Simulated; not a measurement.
# Is MgAu in the L11 ordering a stable metal?, part 3 of 3

The plan: relax MgAu in the L11 ordering, check its phonons, and, if the lattice is stable, compute its Eliashberg function and ρ(T).

DFT PBE, scalar-relativistic, plane waves, PAW.

So far, highest frequency, solved or plainly interpolated (cm⁻¹): step 4 (lattice stability: q 2×2×2, k 6×6×6) 267. Also lowest on path (cm⁻¹): step 4 -43.8. The relaxed cell has a = 3.304, c = 12.418 Å (conventional setting).

The structure was built from a prototype and need not be the compound's stable phase.

### Step 5. Phonons: q 3×3×3, k 9×9×9

An imaginary mode on so few k-points may come from the sampling, so the phonons are repeated with another q and k mesh.

input.yaml reads:

```yaml
crystal:
  lattice:
    - [3.9472856705, 1.6112225387, 1.6112225387]
    - [1.6112225387, 3.9472856705, 1.6112225387]
    - [1.6112225387, 1.6112225387, 3.9472856705]
  atoms:
    - { symbol: Au, position: [0.0, 0.0, 0.0] }
    - { symbol: Mg, position: [0.5, 0.5, 0.5] }
kpoints:
  mp_grid: { grid: [9, 9, 9] }
hamiltonian:
  xc: pbe
scf:
  occupations: { method: methfessel_paxton, width: 0.2 }
output:
  eigenvalues: true
phonons:
  method: dfpt
  qmesh: [3, 3, 3]
  temperatures: { t_max: 1000, t_step: 50 }
  qpath:
    path:
      - [[0.0, 0.0, 0.0], [0.5, 0.5, 0.5], [0.79794646, 0.20205354, 0.5]]
      - [[0.5, -0.20205354, 0.20205354], [0.5, 0.0, 0.0], [0.0, 0.0, 0.0], [0.35102677, -0.35102677, 0.0]]
      - [[0.64897323, 0.0, 0.35102677], [0.5, 0.0, 0.5], [0.0, 0.0, 0.0]]
    npoints: 10
```

On the command line:

```bash
> dft run input.yaml --threads 4 --pin off --max-ram 8192MiB --backend cpu --events-out ev --progress --plain --runs-dir out
```

Numbers of over 12 decimals in the logs are rounded to 6 here.

Log:

```text
[...]
Crystal: 2 atoms, lattice volume = 39.127 Å³
Basis set: ecut = 420 eV, 775 PW (Γ), exchange–correlation on 64×64×64 points (8 copies of the dense FFT grid, shifted against one another)
Bands: 19, of which v1, the nominal top of the filled ones, is band 15 counted from 1 (14 counted from 0)
Symmetry: 12 space group operations
k-points: 85 of 729
[...]
SCF iter   1: F=—  HF=-15073.896903 eV  |F-HF|=—  |Δ(HF+E_count)|=         —  Δρ=3.25e-3  dr2=6.74e-3  ethr=1.77e-3  ⟨swp⟩=4.9  Hψ=6533  notcnv=0
[...]
SCF iter  10: F=-15073.896325 eV  HF=-15073.896325 eV  |F-HF|=7.28e-12  |Δ(HF+E_count)|=  3.64e-12  S|Δr|=    0.00e0  Δρ=4.35e-8  dr2=7.50e-13  ethr=1.00e-12  ⟨swp⟩=5.9  Hψ=6485  notcnv=0
SCF 1 converged in 10 iterations: F = -15073.896325 eV  dr2 = 7.50e-13
[...]
SCF converged after 10 iterations
[...]
Free energy (F): -15073.896325 eV
[...]
Internal energy: -15073.894925 eV  (E = F + TS)
E sigma→0 (E₀):  -15073.895975 eV
Entropy (-TS):   -0.001400 eV (-0.700 meV/atom)
Fermi energy:    12.144389 eV
[...]
--- Band table (eV; the first three rows and the last of 85) ---
  k-point 0: bands = [... 11 lower, 7.9170, 8.3345, 8.3345, 13.1329, 16.3351, 23.1507, 23.1507, 24.0918]
  k-point 1: bands = [... 11 lower, 8.0404, 8.1590, 8.3067, 13.3801, 16.5967, 20.8967, 22.5284, 23.2374]
  k-point 2: bands = [... 11 lower, 7.8453, 8.1843, 8.4270, 13.8881, 17.3599, 17.7888, 21.7018, 21.7809]
  k-point 84: bands = [... 11 lower, 7.9612, 8.0273, 8.4008, 8.7074, 20.1042, 21.4652, 21.9471, 24.9927]
[...]
ASR residual: 2.641e-5 → 0.000e0 eV/Å²; symmetrization residual: 1.298e-6 eV/Å²
  ASR residual per site (eV/Å²): 2.64e-5 3.91e-6
  Γ frequencies (cm⁻¹): 0.00 0.00 0.00 149.18 149.18 220.42
--- Phonons (arbitrary-q DFPT): 6 irreducible q on the 3×3×3 mesh ---
[...]
interpolated dispersion: 73 rows × 6 modes
[...]
```

Wall time 2.5 min (4 threads of Intel Xeon Platinum 8488C (Sapphire Rapids), shared host); peak memory 1.5 GiB; 9.7 min of CPU time.

Numbers from this step:

- share of imaginary modes in the plain interpolation between solved wavevectors: 0.0852
- highest frequency, solved or plainly interpolated: 266.3 cm⁻¹

Solved on the 3×3×3 mesh alone; all other wavevectors are interpolated. Phonon branches along the path, in cm⁻¹:

```
     point  branch 1  branch 2  branch 3  branch 4  branch 5  branch 6
         Γ         0         0         0       149       149       220
   halfway        34        34        63       151       151       243
         T        48        48        83       152       152       266
   halfway       -14        37        71       170       197       244
        H2       -35        40        62       210       217       226
jump to H0       -35        40        62       210       217       226
   halfway        27        51        61       199       229       232
         L        39        54        65       186       236       237
   halfway        32        45        54       167       194       228
         Γ         0         0         0       149       149       220
   halfway        14        52        54       175       205       227
        S0       -29        41        60       214       216       226
jump to S2       -29        41        60       214       216       226
   halfway       -47        15        59       190       220       228
         F       -54       -27        58       177       217       232
   halfway       -12        10        60       164       193       229
         Γ         0         0         0       149       149       220
```

The phonon branches as a text plot (rows in cm⁻¹; labels by their first letter):

```
    260 |    *****
    246 |   *     **
    233 |  *        **** ***********         *****  **********
    220 |**          ******      *  ********* ************    ***
    206 |           *  ****       *          *  ** *      **
    193 |          *  *    ***     *        *  *    *       *
    179 |        ** **        ***** *     ** **      *****   *
    166 |         **               **    ****             *****
    153 |*********                   *****                    ***
    139 |
    126 |
    113 |
     99 |
     86 |     ***
     72 |   **   *****
     59 |  *          **************         *****************
     46 |   *******     ****     ****     *********           **
     32 | **     * *****   ***********   *         *
     19 |**       *                  ** *   ***     *        ****
      6 |*                            ******   *            *  **
     -8 |          *      *                     *    *      ***
    -21 |                *                       *    ******
    -34 |           *****                         **      *
    -48 |                                           ******
         Γ     T       H|H    L        Γ         S|S   F        Γ
```

Lowest modes at the softest wavevector of the mesh. The modes at q = (0.000, 0.333, 0.333) (shares of kinetic energy by element, %) (negative means imaginary):

```
mode  frequency (cm⁻¹)  Au %  Mg %
   1             -29.4    92     8
   2             -19.4    92     8
   3              59.2    97     3
   4             171.0     8    92
   5             210.1     5    95
   6             229.5     6    94
```

Displacements in mode 1 (-29.4 cm⁻¹), the largest set to 1, in the home cell (x, y, z of the real part, then of the imaginary part):
```
Au1  0.93 -0.15 -0.15  0.37 -0.06 -0.06
Mg2 -0.44 -0.37 -0.37  0.35  0.29  0.29
```

Displacements in mode 4 (171.0 cm⁻¹), the largest set to 1, in the home cell (x, y, z of the real part, then of the imaginary part):
```
Au1  0.00 -0.05  0.05  0.00 -0.09  0.09
Mg2  0.00 -1.00  1.00  0.00  0.00  0.00
```

The modes has structure finer than the step of the table below, so its rows give means over 10 cm⁻¹, whole bins alone (the curve runs from -63.9 to 284 cm⁻¹). Peaks (cm⁻¹: height): Au -24.5: 0.0129, 36.7: 0.0497, 60.8: 0.0856; Mg 181.2: 0.0338, 229.3: 0.0908.

Phonopy on the run's constants, 21x21x21 mesh, Gaussian sigma 2.5 cm⁻¹. The modes by wavenumber; means over each step; values in 1/cm⁻¹/cell:

```
wavenumber (cm⁻¹)       Au       Mg
              -50  0.00346   4.1e-4
              -40  0.00996   9.9e-4
              -30   0.0112   9.3e-4
              -20   0.0117   8.4e-4
              -10  0.00950   6.2e-4
                0  0.00350   2.5e-4
               10   0.0143  0.00101
               20   0.0267  0.00158
               30   0.0368  0.00135
               40   0.0426   8.8e-4
               50   0.0291   3.9e-4
               60   0.0638  0.00110
               70   0.0233   4.2e-4
               80  0.00324   6.1e-5
               90   4.6e-5        0
              100        0        0
              110        0        0
              120        0        0
              130        0        0
              140   4.6e-6   5.1e-5
              150   4.2e-4  0.00664
              160   8.2e-4   0.0172
              170   9.6e-4   0.0229
              180  0.00115   0.0323
              190   7.5e-4   0.0256
              200   5.6e-4   0.0188
              210   5.6e-4   0.0178
              220  0.00173   0.0421
              230  0.00299   0.0761
              240   7.0e-4   0.0216
              250   1.5e-4  0.00543
              260   2.8e-5  0.00225
              270   7.5e-7   2.0e-4
```

No LO-TO term; unit eigenvectors of the mass-weighted matrix. Modes at Γ, with each element's share of the kinetic energy:

```csv
mode,frequency (cm⁻¹),symmetry,Au %,Mg %
1,0.0,unnamed,89,11
2,0.0,unnamed,89,11
3,0.0,unnamed,89,11
4,149.2,Eu,11,89
5,149.2,Eu,11,89
6,220.4,A2u,11,89
```

Displacements in mode 4 (149.2 cm⁻¹), the largest set to 1:
```
Au1  0.00  0.12 -0.12
Mg2  0.00 -1.00  1.00
```

Displacements in mode 6 (220.4 cm⁻¹), the largest set to 1:
```
Au1 -0.12 -0.12 -0.12
Mg2  1.00  1.00  1.00
```

Among the solved wavevectors the lowest mode, translations apart, is -29.4 cm⁻¹, imaginary.

### Step 6. What came out

| Quantity | Value |
| --- | --- |
| phonon run of the rows without a label of their own | PBE, q 3×3×3, k 9×9×9 |
| softest mode on the q mesh | -29.4 cm⁻¹ at q = (0, 0.333, 0.333) |
| highest frequency, solved or plainly interpolated | 266 cm⁻¹ |

The lattice is dynamically unstable at this level: a mode at q = (0, 0.333, 0.333) is imaginary, 29.4i cm⁻¹, so no harmonic coupling constant or resistivity is defined for this structure. These meshes are coarse, and single modes of a metal can move by tens of cm⁻¹ with the k mesh. The coarser mesh found an imaginary mode at another wavevector, which this mesh lacks. Spin–orbit coupling, left out here, matters for Au. The structure was built by hand as an ordered model, and its stability against other phases was not tested.

[Logs are printed without paths, hosts, clocks, repeated set-up lines and the standing remarks that a program may print on its own settings, such as how far it seeks lower states.]

[Hosts, paths, dates, database ids (printed as entryN), source tags and the programs' standing remarks are cut or masked in the printed files.]
